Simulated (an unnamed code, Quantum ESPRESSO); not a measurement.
# H (I4/mmm): from the cell to the phonon bands, part 2 of 5

How does H (I4/mmm) vibrate, and is this structure a minimum?

Quantum ESPRESSO 7.5; DFT LDA, scalar-relativistic, plane waves, PseudoDojo norm-conserving pseudopotentials.

So far. Step 2 (A first look): A gap of 8.3 eV opens on this mesh, so the crystal is taken as an insulator; the start stands at 0.83 GPa. Step 4 (Self-consistent run for the response): The cell stands at -0.03 GPa, close enough for phonons. The relaxed cell has a = 2.812, c = 3.857 Å (conventional setting).

### Step 5. Phonons on a q mesh

Linear response treats each wavevector in the unit cell, with no supercell; the 6×6×6 mesh fixes the range of the force constants to be had.

Contents of ph.in:

```
phonons
&INPUTPH
  prefix = 'x'
  outdir = './tmp'
  fildyn = 'x.dyn'
  tr2_ph = 1.0d-18
  epsil  = .true.
  ldisp  = .true.
  nq1    = 6
  nq2    = 6
  nq3    = 6
/
```

On the command line:

```bash
OMP_NUM_THREADS=1 mpirun -n 4 ph.x -nk 4 -in ph.in > ph.out
```

Numbers of over 12 decimals in the logs are rounded to 6 here.

The log of the run:

```text
[banners, grids, parts of the stress and lines that vanish by symmetry left out]
[banner, memory and clock lines left out]
Program PHONON v.7.5

[...]
Exchange-correlation= PW
                           (   1   4   0   0   0   0   0)
[...]
(  30 q-points):
[...]
kinetic-energy cut-off    =      74.0000  Ry
     charge density cut-off    =     296.0000  Ry
     convergence threshold     =      1.0E-18
[...]
Exchange-correlation= PW
                           (   1   4   0   0   0   0   0)
[...]
q = (   0.0000000   0.0000000   0.0000000 )
     17 Sym.Ops. (with q -> -q+G )
     G cutoff =  205.4392  (   8871 G-vectors)     FFT grid: ( 30, 30, 30)
     number of k points=   163
[...]
Mode symmetry, D_4h(4/mmm) point group:
[...]
Dielectric constant
[...]
End of electric fields calculation
          Dielectric constant in cartesian axis
          (       1.877751004      -0.000000000       0.000000000 )
          (       0.000000000       1.877751004       0.000000000 )
          (       0.000000000      -0.000000000       2.288678168 )
          Effective charges (d Force / dE) in cartesian axis without acoustic sum rule applied (asr)
           atom    1  H     Mean Z*:        0.00002
      Ex  (        0.00002       -0.00000       -0.00000 )
      Ey  (       -0.00000        0.00002       -0.00000 )
      Ez  (        0.00000       -0.00000        0.00001 )
           atom    2  H     Mean Z*:        0.00002
      Ex  (        0.00002       -0.00000        0.00000 )
      Ey  (       -0.00000        0.00002       -0.00000 )
      Ez  (       -0.00000       -0.00000        0.00001 )
          Effective charges Sum: Mean:        0.00003
[...]
Effective charges (d Force / dE) in cartesian axis with asr applied:
           atom    1  H     Mean Z*:        0.00000
[...]
atom    2  H     Mean Z*:       -0.00000
[...]
Representation #   1 mode #   1
[...]
End of self-consistent calculation
     Convergence has been achieved
     Representation #   2 modes #   2   3
[...]
End of self-consistent calculation
     Convergence has been achieved
     Representation #   3 mode #   4
[...]
End of self-consistent calculation
     Convergence has been achieved
     Representation #   4 modes #   5   6
[...]
End of self-consistent calculation
     Convergence has been achieved
[...]
Dielectric constant in cartesian axis
          (       1.877751004      -0.000000000       0.000000000 )
          (       0.000000000       1.877751004       0.000000000 )
          (       0.000000000      -0.000000000       2.288678168 )
          Effective charges (d Force / dE) in cartesian axis without acoustic sum rule applied (asr)
           atom    1  H     Mean Z*:        0.00002
      Ex  (        0.00002       -0.00000       -0.00000 )
      Ey  (       -0.00000        0.00002       -0.00000 )
      Ez  (        0.00000       -0.00000        0.00001 )
           atom    2  H     Mean Z*:        0.00002
      Ex  (        0.00002       -0.00000        0.00000 )
      Ey  (       -0.00000        0.00002       -0.00000 )
      Ez  (       -0.00000       -0.00000        0.00001 )
          Effective charges Sum: Mean:        0.00003
[...]
Effective charges (d Force / dE) in cartesian axis with asr applied:
           atom    1  H     Mean Z*:        0.00000
[...]
atom    2  H     Mean Z*:       -0.00000
[...]
Effective charges (d P / du) in cartesian axis
[...]
q = (    0.000000000   0.000000000   0.000000000 )
[...]
freq (    1) =      -0.022659 [THz] =      -0.755837 [cm-1]
     freq (    2) =      -0.022659 [THz] =      -0.755837 [cm-1]
     freq (    3) =       0.019240 [THz] =       0.641786 [cm-1]
     freq (    4) =       6.448842 [THz] =     215.110229 [cm-1]
     freq (    5) =       6.448842 [THz] =     215.110229 [cm-1]
     freq (    6) =     122.070774 [THz] =    4071.842743 [cm-1]
[...]
Mode symmetry, D_4h(4/mmm) point group:
     freq (   1-   2) =         -0.8  [cm-1]   --> E_u  X_5' M_5'  I
     freq (   3-   3) =          0.6  [cm-1]   --> A_2u X_4' M_4'  I
     freq (   4-   5) =        215.1  [cm-1]   --> E_g  X_5  M_5   R
     freq (   6-   6) =       4071.8  [cm-1]   --> A_1g X_1  M_1   R
[...]
Mode symmetry, C_2v (mm2)  point group:
[...]
Representation #   1 mode #   1
[...]
Convergence has been achieved
     Representation #   2 mode #   2
[...]
Convergence has been achieved
[...]
Convergence has been achieved
[...]
Convergence has been achieved
[...]
Convergence has been achieved
[...]
Convergence has been achieved
[...]
q = (    0.164189468   0.164189468   0.000000000 )
[...]
freq (    1) =       3.650428 [THz] =     121.765187 [cm-1]
     freq (    2) =       4.090513 [THz] =     136.444841 [cm-1]
     freq (    3) =       5.126382 [THz] =     170.997688 [cm-1]
     freq (    4) =       5.181496 [THz] =     172.836095 [cm-1]
     freq (    5) =       7.345546 [THz] =     245.021024 [cm-1]
     freq (    6) =     122.260944 [THz] =    4078.186125 [cm-1]
[...]
Mode symmetry, C_2v (mm2)  point group:
     freq (   1-   1) =        121.8  [cm-1]   --> B_2  D_4  S_4
     freq (   2-   2) =        136.4  [cm-1]   --> B_1  D_3  S_3
     freq (   3-   3) =        171.0  [cm-1]   --> A_1  D_1  S_1
     freq (   4-   4) =        172.8  [cm-1]   --> B_2  D_4  S_4
     freq (   5-   5) =        245.0  [cm-1]   --> A_2  D_2  S_2
     freq (   6-   6) =       4078.2  [cm-1]   --> A_1  D_1  S_1
[...]
Mode symmetry, C_2v (mm2)  point group:
[...]
Convergence has been achieved
[...]
Convergence has been achieved
[...]
Convergence has been achieved
[...]
Convergence has been achieved
[...]
q = (    0.328378936   0.328378936   0.000000000 )
[...]
freq (   4-   4) =        292.5  [cm-1]   --> A
     freq (   5-   5) =        318.3  [cm-1]   --> A
     freq (   6-   6) =       4097.2  [cm-1]   --> A
[...]
Mode symmetry, C_s (m)     point group:
[...]
q = (    0.328378936  -0.000000000   0.239369055 )
[...]
Mode symmetry, C_s (m)     point group:
     freq (   1-   1) =        125.9  [cm-1]   --> A''
     freq (   2-   2) =        168.3  [cm-1]   --> A''
     freq (   3-   3) =        168.9  [cm-1]   --> A'
     freq (   4-   4) =        268.3  [cm-1]   --> A'
     freq (   5-   5) =        298.5  [cm-1]   --> A'
     freq (   6-   6) =       4091.1  [cm-1]   --> A'
[...]
Mode symmetry, C_1 (1)     point group:
[...]
Convergence has been achieved
[...]
Convergence has been achieved
[...]
q = (    0.492568404   0.164189468   0.239369055 )
[...]
freq (    5) =       9.783163 [THz] =     326.331206 [cm-1]
     freq (    6) =     122.826534 [THz] =    4097.052158 [cm-1]
[...]
Mode symmetry, C_1 (1)     point group:
     freq (   1-   1) =         74.8  [cm-1]   --> A
     freq (   2-   2) =        210.6  [cm-1]   --> A
     freq (   3-   3) =        223.4  [cm-1]   --> A
     freq (   4-   4) =        256.0  [cm-1]   --> A
[...]
Mode symmetry, C_s (m)     point group:
[...]
Convergence has been achieved
[...]
Convergence has been achieved
[...]
Convergence has been achieved
[...]
Convergence has been achieved
[...]
q = (    0.656757872   0.328378936   0.239369055 )
[...]
freq (    1) =      -2.448749 [THz] =     -81.681469 [cm-1]
     freq (    2) =       6.628845 [THz] =     221.114476 [cm-1]
     freq (    3) =       7.543175 [THz] =     251.613228 [cm-1]
     freq (    4) =       8.770648 [THz] =     292.557324 [cm-1]
[...]
Mode symmetry, C_s (m)     point group:
     freq (   1-   1) =        -81.7  [cm-1]   --> A''
     freq (   2-   2) =        221.1  [cm-1]   --> A'
     freq (   3-   3) =        251.6  [cm-1]   --> A'
     freq (   4-   4) =        292.6  [cm-1]   --> A''
     freq (   5-   5) =        300.8  [cm-1]   --> A'
     freq (   6-   6) =       4100.6  [cm-1]   --> A'
[...]
Mode symmetry, C_s (m)     point group:
[...]
q = (    0.164189468  -0.164189468   0.239369055 )
[...]
Mode symmetry, C_s (m)     point group:
[...]
freq (   2-   2) =        177.6  [cm-1]   --> A''
     freq (   3-   3) =        198.9  [cm-1]   --> A''
[...]
Mode symmetry, C_2h (2/m)  point group:
[...]
q = (   -0.492568404   0.000000000  -0.359053583 )
[...]
Mode symmetry, C_2h (2/m)  point group:
     freq (   1-   1) =         76.0  [cm-1]   --> B_g
     freq (   2-   2) =        192.9  [cm-1]   --> A_u
     freq (   3-   3) =        195.3  [cm-1]   --> B_u
     freq (   4-   4) =        282.6  [cm-1]   --> A_g
     freq (   5-   5) =        336.4  [cm-1]   --> B_u
     freq (   6-   6) =       4097.0  [cm-1]   --> A_g
[...]
Mode symmetry, C_1 (1)     point group:
[...]
q = (   -0.328378936   0.164189468  -0.359053583 )
[...]
Mode symmetry, C_1 (1)     point group:
[...]
Mode symmetry, C_2v (mm2)  point group:
[...]
Mode symmetry, C_2v (mm2)  point group:
     freq (   1-   1) =        -63.1  [cm-1]   --> B_2  D_4  S_4
     freq (   2-   2) =        252.6  [cm-1]   --> B_1  D_3  S_3
     freq (   3-   3) =        262.6  [cm-1]   --> A_1  D_1  S_1
     freq (   4-   4) =        284.2  [cm-1]   --> B_1  D_3  S_3
     freq (   5-   5) =        311.4  [cm-1]   --> B_2  D_4  S_4
     freq (   6-   6) =       4096.4  [cm-1]   --> A_1  D_1  S_1
[...]
Mode symmetry, C_4v (4mm)  point group:
[...]
Representation #   3 modes #   3   4
[...]
Representation #   4 modes #   5   6
[...]
Mode symmetry, C_4v (4mm)  point group:
     freq (   1-   2) =        140.6  [cm-1]   --> E    G_5 D_5
     freq (   3-   4) =        166.1  [cm-1]   --> E    G_5 D_5
     freq (   5-   5) =        183.2  [cm-1]   --> A_1  G_1 D_1
     freq (   6-   6) =       4087.6  [cm-1]   --> A_1  G_1 D_1
[...]
Mode symmetry, C_2  (2)    point group:
[...]
Mode symmetry, C_2  (2)    point group:
     freq (   1-   1) =        159.9  [cm-1]   --> B
[...]
freq (   3-   3) =        238.0  [cm-1]   --> B
[...]
freq (   5-   5) =        310.6  [cm-1]   --> B
[...]
Mode symmetry, C_1 (1)     point group:
[...]
Mode symmetry, C_1 (1)     point group:
[...]
freq (   5-   5) =        318.9  [cm-1]   --> A
     freq (   6-   6) =       4109.1  [cm-1]   --> A
[...]
Mode symmetry, C_2v (mm2)  point group:
[...]
Mode symmetry, C_2v (mm2)  point group:
[...]
freq (   2-   2) =        155.7  [cm-1]   --> A_2  D_2  S_2
[...]
freq (   5-   5) =        246.9  [cm-1]   --> A_1  D_1  S_1
[...]
Mode symmetry, C_4v (4mm)  point group:
[...]
Representation #   3 modes #   3   4
[...]
Representation #   4 modes #   5   6
[...]
Mode symmetry, C_4v (4mm)  point group:
     freq (   1-   2) =       -120.1  [cm-1]   --> E    G_5 D_5
     freq (   3-   4) =        238.7  [cm-1]   --> E    G_5 D_5
     freq (   5-   5) =        304.4  [cm-1]   --> A_1  G_1 D_1
     freq (   6-   6) =       4116.7  [cm-1]   --> A_1  G_1 D_1
[...]
Mode symmetry, C_s (m)     point group:
[...]
Mode symmetry, C_s (m)     point group:
     freq (   1-   1) =       -162.3  [cm-1]   --> A''
[...]
freq (   3-   3) =        254.1  [cm-1]   --> A''
[...]
freq (   5-   5) =        330.0  [cm-1]   --> A'
     freq (   6-   6) =       4122.5  [cm-1]   --> A'
[...]
Mode symmetry, C_2v (mm2)  point group:
[...]
q = (   -0.820947340  -0.164189468  -0.000000000 )
[...]
Mode symmetry, C_2v (mm2)  point group:
[...]
freq (   3-   3) =        263.1  [cm-1]   --> A_1  D_1  S_1
     freq (   4-   4) =        286.2  [cm-1]   --> B_2  D_4  S_4
     freq (   5-   5) =        326.1  [cm-1]   --> B_1  D_3  S_3
     freq (   6-   6) =       4121.6  [cm-1]   --> A_1  D_1  S_1
[...]
Mode symmetry, D_4h(4/mmm) point group:
[...]
Representation #   1 mode #   1
[...]
Representation #   2 modes #   2   3
[...]
Representation #   3 mode #   4
[...]
End of self-consistent calculation
     Convergence has been achieved
     Representation #   4 modes #   5   6
[...]
End of self-consistent calculation
     Convergence has been achieved
[...]
q = (   -0.985136809  -0.985136809  -0.718107166 )
[...]
freq (    5) =      10.310213 [THz] =     343.911701 [cm-1]
     freq (    6) =     123.833143 [THz] =    4130.629023 [cm-1]
[...]
Mode symmetry, D_4h(4/mmm) point group:
     freq (   1-   2) =       -192.3  [cm-1]   --> E_g  X_5  M_5
     freq (   3-   4) =        272.3  [cm-1]   --> E_u  X_5' M_5'
     freq (   5-   5) =        343.9  [cm-1]   --> A_2u X_4' M_4'
     freq (   6-   6) =       4130.6  [cm-1]   --> A_1g X_1  M_1
```

Read from the output:

- miss of the charge sum rule: 4.00e-5 e
- largest acoustic frequency at the zone centre before the sum rule: -0.76 cm⁻¹
- highest optical zone-centre mode (no LO-TO term): 4072 cm⁻¹
- lowest optical zone-centre mode: 215.1 cm⁻¹
- mean high-frequency dielectric constant: 2.015
- lowest mode on the q mesh (acoustic ones at the zone centre apart): -206.1 cm⁻¹

Frequencies (cm⁻¹) at each irreducible wavevector; negative means imaginary. Frequencies by wavevector:

```csv
q (fractions),star,mode 1,mode 2,mode 3,mode 4,mode 5,mode 6
0 0 0,1,-0.76,-0.76,0.64,215.1,215.1,4072
0 0 0.1667,4,121.8,136.4,171,172.8,245,4078
0 0 0.3333,4,-143.3,229.1,240,290,297.4,4091
0 0 -0.5,2,-206.1,260.7,271.5,321.1,332.1,4097
0 0.1667 0,8,97.77,98.6,178.9,190,237,4079
0 0.1667 0.1667,16,107,182.4,193.8,256.4,275.8,4088
0 0.1667 0.3333,16,-160.4,246.2,265.1,292.5,318.3,4097
0 0.3333 0,8,125.9,168.2,168.9,268.3,298.5,4091
0 0.3333 0.1667,16,74.81,210.6,223.4,256,326.3,4097
0 0.3333 0.3333,8,-81.68,221.1,251.6,292.6,300.8,4101
0 0.3333 -0.1667,8,136.2,177.6,198.9,204.7,255.1,4089
0 -0.5 0,4,75.95,192.9,195.3,282.6,336.4,4097
0 -0.5 0.1667,16,116.5,190.7,225.6,239.8,315.1,4098
0.1667 0.1667 0.1667,8,129.7,215.3,230.2,258.5,305.6,4093
0.1667 0.1667 0.3333,4,-63.12,252.6,262.6,284.2,311.4,4096
0.1667 0.1667 -0.1667,2,140.6,140.6,166.1,166.1,183.2,4088
0.1667 0.3333 0.1667,8,159.9,204.8,238,272.9,310.6,4096
0.1667 0.3333 -0.3333,8,81.86,166.3,189.2,196.5,282.1,4101
0.1667 -0.5 -0.5,8,-70.47,195.3,214.7,229.7,331.3,4106
0.1667 -0.5 -0.3333,8,-108.9,131.2,220.6,256.1,313.2,4111
0.1667 -0.3333 0.3333,8,61.44,188.6,197.1,244.5,315.6,4098
0.1667 -0.3333 -0.5,16,-158.5,184.4,238.3,280.5,318.9,4109
0.1667 -0.1667 0.1667,4,133.4,155.7,172.6,228.7,246.9,4085
0.1667 -0.1667 0.3333,8,-132.1,214.1,230.3,271.4,303.1,4098
0.1667 -0.1667 -0.5,4,-202.6,252.6,257.5,296,316.1,4105
0.3333 0.3333 -0.3333,2,-120.1,-120.1,238.7,238.7,304.4,4117
0.3333 -0.5 -0.5,8,-162.3,-131.9,254.1,270.7,330,4122
0.3333 -0.3333 0.3333,4,-131.2,53.69,231.2,302.1,306,4113
0.3333 -0.3333 -0.5,4,-195.7,-51.29,263.1,286.2,326.1,4122
-0.5 -0.5 -0.5,1,-192.3,-192.3,272.3,272.3,343.9,4131
```

The Born charge (rows field, columns displacement), before the sum rule vanishes on all sites.

High-frequency dielectric tensor:

```
1.88 0.00 0.00
0.00 1.88 0.00
0.00 0.00 2.29
```

The acoustic modes at Γ come out as far as 0.8 cm⁻¹ from zero, where they should vanish, a small numerical error; the Born charges miss their sum rule by 4.0e-5 e, which is good.

### Step 6. Fourier transform to real space

The dynamical matrices of the mesh are Fourier-transformed to force constants in real space, after the long-range dipole part is taken out.

Contents of q2r.in:

```
&INPUT
  fildyn = 'x.dyn'
  zasr   = 'crystal'
  flfrc  = 'x.fc'
/
```

On the command line:

```bash
q2r.x < q2r.in > q2r.out
```

The log of the run:

```text
[banners, grids, parts of the stress and lines that vanish by symmetry left out]
[banner, memory and clock lines left out]
Program Q2R v.7.5

  reading grid info from file x.dyn0

  reading force constants from file x.dyn1
 macroscopic fields = T
   1.87775   0.00000   0.00000
  -0.00000   1.87775  -0.00000
[...]
na=            1
[...]
na=            2
[...]
-0.00000   0.00002  -0.00000
  -0.00000  -0.00000   0.00001
  Norm of the difference between old and new effective charges:    3.88312e-05
  alpha Ewald:   0.694051
  nqs=            1
 q=   0.00000000  0.00000000  0.00000000
  reading force constants from file x.dyn2
  alpha Ewald:   0.694051
  nqs=            4
 q=   0.16418947  0.16418947  0.00000000
[...]
reading force constants from file x.dyn29
  alpha Ewald:   0.694051
  nqs=            4
[...]
q=  -0.82094734  0.16418947 -0.00000000
  reading force constants from file x.dyn30
  alpha Ewald:   0.694051
  nqs=            1
 q=  -0.98513681 -0.98513681 -0.71810717

      q-space grid ok, #points =  216

      fft-check success (sum of imaginary terms < 10^-12)
```

### Step 7. Interpolated phonon bands

From the force constants any wavevector is cheap; points of the mesh come back as solved, but for the sum rule and, in polar crystals, the LO-TO term at Γ; the rest is interpolation.

Contents of matdyn.in:

```
&INPUT
  asr              = 'crystal'
  flfrc            = 'x.fc'
  flfrq            = 'x.freq'
  flvec            = 'x.modes'
  q_in_band_form   = .true.
  q_in_cryst_coord = .true.
/
13
  0.0000000   0.0000000   0.0000000  12  ! GAMMA
  0.0000000  -0.0000000   0.5000000  12  ! X
  0.2500000   0.2500000   0.2500000  12  ! P
  0.0000000   0.5000000  -0.0000000  12  ! N
  0.0000000   0.0000000   0.0000000  12  ! GAMMA
  0.5000000   0.5000000  -0.5000000  12  ! M
  0.3828390   0.6171610  -0.3828390   1  ! S
 -0.3828390   0.3828390   0.3828390  12  ! S_0
  0.0000000   0.0000000   0.0000000   1  ! GAMMA
  0.0000000  -0.0000000   0.5000000  12  ! X
 -0.2656779   0.2656779   0.5000000   1  ! R
  0.5000000   0.5000000  -0.2656779  12  ! G
  0.5000000   0.5000000  -0.5000000   1  ! M
```

On the command line:

```bash
matdyn.x -in matdyn.in > matdyn.out
```

The log of the run:

```text
[banner, memory and clock lines left out]
Program MATDYN v.7.5

 mass for atomic type   1 not given; uses mass from file x.fc
 Norm of the difference between old and new effective charges:    0.000000

 Norm of the difference between old and new force-constants:   4.35678e-09
```

This step gave:

| Quantity | Value |
| --- | --- |
| lowest frequency on the path | -206.1 cm⁻¹ |

Matdyn.x, sum rule crystal. The phonon branches at the labelled points (cm⁻¹):

```csv
point,branch 1,branch 2,branch 3,branch 4,branch 5,branch 6
Γ,0,0,0,215,215,4072
halfway,-24,190,202,239,271,4085
X,-206,261,272,321,332,4097
halfway,-141,262,266,294,320,4097
P,182,182,259,293,293,4096
halfway,137,222,224,254,321,4097
N,76,193,195,283,336,4097
halfway,138,138,162,244,259,4085
Γ,0,0,0,215,215,4072
halfway,74,74,197,197,254,4103
M,-192,-192,272,272,344,4131
halfway,-185,-176,267,278,339,4128
S,-163,-122,252,292,325,4121
jump to S0,-163,-122,252,292,325,4121
halfway,137,150,180,233,268,4088
Γ,0,0,0,215,215,4072
jump to X,-206,261,272,321,332,4097
halfway,-204,258,268,296,321,4102
R,-198,158,258,298,312,4115
jump to G,-198,158,258,298,312,4115
halfway,-194,-139,267,280,335,4126
M,-192,-192,272,272,344,4131
```

The phonon branches as a text plot (rows in cm⁻¹; labels by their first letter):

```
   4040 |********************************************************
   3860 |
   3679 |
   3498 |
   3317 |
   3137 |
   2956 |
   2775 |
   2595 |
   2414 |
   2233 |
   2053 |
   1872 |
   1691 |
   1511 |
   1330 |
   1149 |
    968 |
    788 |
    607 |
    426 |                                  ***                 **
    246 |********************************************************
     65 |*****       *  ****************        *********    *
   -116 |     *******                   **********       ********
         Γ       X   P      N      Γ        M S|S      Γ|X R|G  M
```

The path dips to 206i cm⁻¹.

### Step 8. Sums over the zone

Sums over the zone need many more wavevectors than were solved, so the interpolation is sampled on a dense mesh.

Contents of matdyn.in:

```
&INPUT
  asr    = 'crystal'
  flfrc  = 'x.fc'
  dos    = .true.
  fldos  = 'x.dos'
  nk1    = 20
  nk2    = 20
  nk3    = 23
  deltaE = 1.0
/
```

On the command line:

```bash
matdyn.x -in matdyn.in > matdyn.out
```

The log of the run:

```text
[banner, memory and clock lines left out]
Program MATDYN v.7.5

 mass for atomic type   1 not given; uses mass from file x.fc
 Norm of the difference between old and new effective charges:    0.000000

 Norm of the difference between old and new force-constants:   4.35678e-09
```

Numbers from this step:

```
share of modes beyond 3i cm⁻¹ on the dense interpolated mesh : 0.0883
```

Tetrahedra. Table of phonon density of states by wavenumber; read off at these points:

```csv
wavenumber (cm⁻¹),phonon density of states (1/cm⁻¹/cell)
-200.0,0.00160
-178.1,0.00424
-100.0,0.00271
0.0,0.00131
100.0,0.00598
200.0,0.0209
241.9,0.0282
300.0,0.0172
400.0,0
500.0,0
600.0,0
700.0,0
800.0,0
900.0,0
1000.0,0
1100.0,0
1200.0,0
1300.0,0
1400.0,0
1500.0,0
1600.0,0
1700.0,0
1800.0,0
1900.0,0
2000.0,0
2100.0,0
2200.0,0
2300.0,0
2400.0,0
2500.0,0
2600.0,0
2700.0,0
2800.0,0
2900.0,0
3000.0,0
3100.0,0
3200.0,0
3300.0,0
3400.0,0
3500.0,0
3600.0,0
3700.0,0
3800.0,0
3900.0,0
4000.0,0
4100.0,0.0225
```

[end of part 2 of 5]

[Host names and launcher messages were left out of these logs when they were recorded.]

[Logs are printed without paths, hosts, clocks, repeated set-up lines and the standing remarks that a program may print on its own settings, such as how far it seeks lower states.]

[Hosts, paths, dates, database ids (printed as entryN), source tags and the programs' standing remarks are cut or masked in the printed files.]
